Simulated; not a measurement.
## A ladder of settings on Σ7 (111) twist boundary in a Pd-Ir solid solution (84 atoms)

The cell holds 84 atoms: 44 Pd and 40 Ir. Cell: a = 7.232 Å, b = 7.232 Å, c = 27.381 Å, α = 90.0°, β = 90.0°, γ = 120.0°. It derives from Pd and Ir. fcc Pd (a = 3.8655 A); two grains turned against each other by 81.79 deg about [111]; 1 x 1 coincidence cells, 2 lattice periods a grain, two boundaries a cell, upper grain shifted by [0, 0] of the boundary cell and opened by 0.3 A, one atom of each pair nearer than 2.05 A removed; 40 of 84 Pd sites given to Ir at random (lattice constant by Vegard's rule between Pd and Ir); not relaxed, displaced by a Gaussian of 0.02 A. Regions: lower grain, 42 atoms (22 Pd and 20 Ir); upper grain, 42 atoms (20 Ir and 22 Pd). The structure's axis is c.

| Quantity | Value |
| --- | --- |
| method | Kohn-Sham DFT, PBE, PAW (set soft_2), plane waves |
| program | unnamed code |
| settings of one run | cutoff 420 eV, 3×3×1 k-mesh, Fermi-Dirac occupations, smearing width 0.1 eV |
| cost | 5 runs, 25 min in all on 8 threads of Arm Neoverse V1, shared host (the runs of this entry) |
| notes | The program’s warnings: slots ram shed. The geometry was built by rule, was displaced at random and isn’t relaxed at this level: its force components are 0.49 eV/Å r.m.s. The host structure and its lattice constant were typed by rule, without a check against the phase diagram. Spin–orbit coupling is left out, which matters for the levels of the heavy elements. |
| free energy per atom | -9335.7726 eV/atom |
| density | 16.57 g/cm³ |
| pressure | 3.531 GPa |
| r.m.s. force component | 0.4921 eV/Å |
| wall time of the 5 DFT runs | 25 min |

No finished run tests a higher cutoff or a denser k-mesh on its own, so convergence there is open, and in a cell without a clear gap sampling can be the largest error. Of the numerical variants, accuracy low (8.0e-4 %) and cutoff 350 eV (0.18 %) stay within 1 % of the reference; cutoff 300 eV (3.0 %) and Γ point alone (38 %) lie over 1 %. 220 levels are partly filled, by over 2 % (on the run's k-points), as in a metal.

[Hosts, paths, dates, database ids (printed as entryN), source tags and the programs' standing remarks are cut or masked in the printed files.]
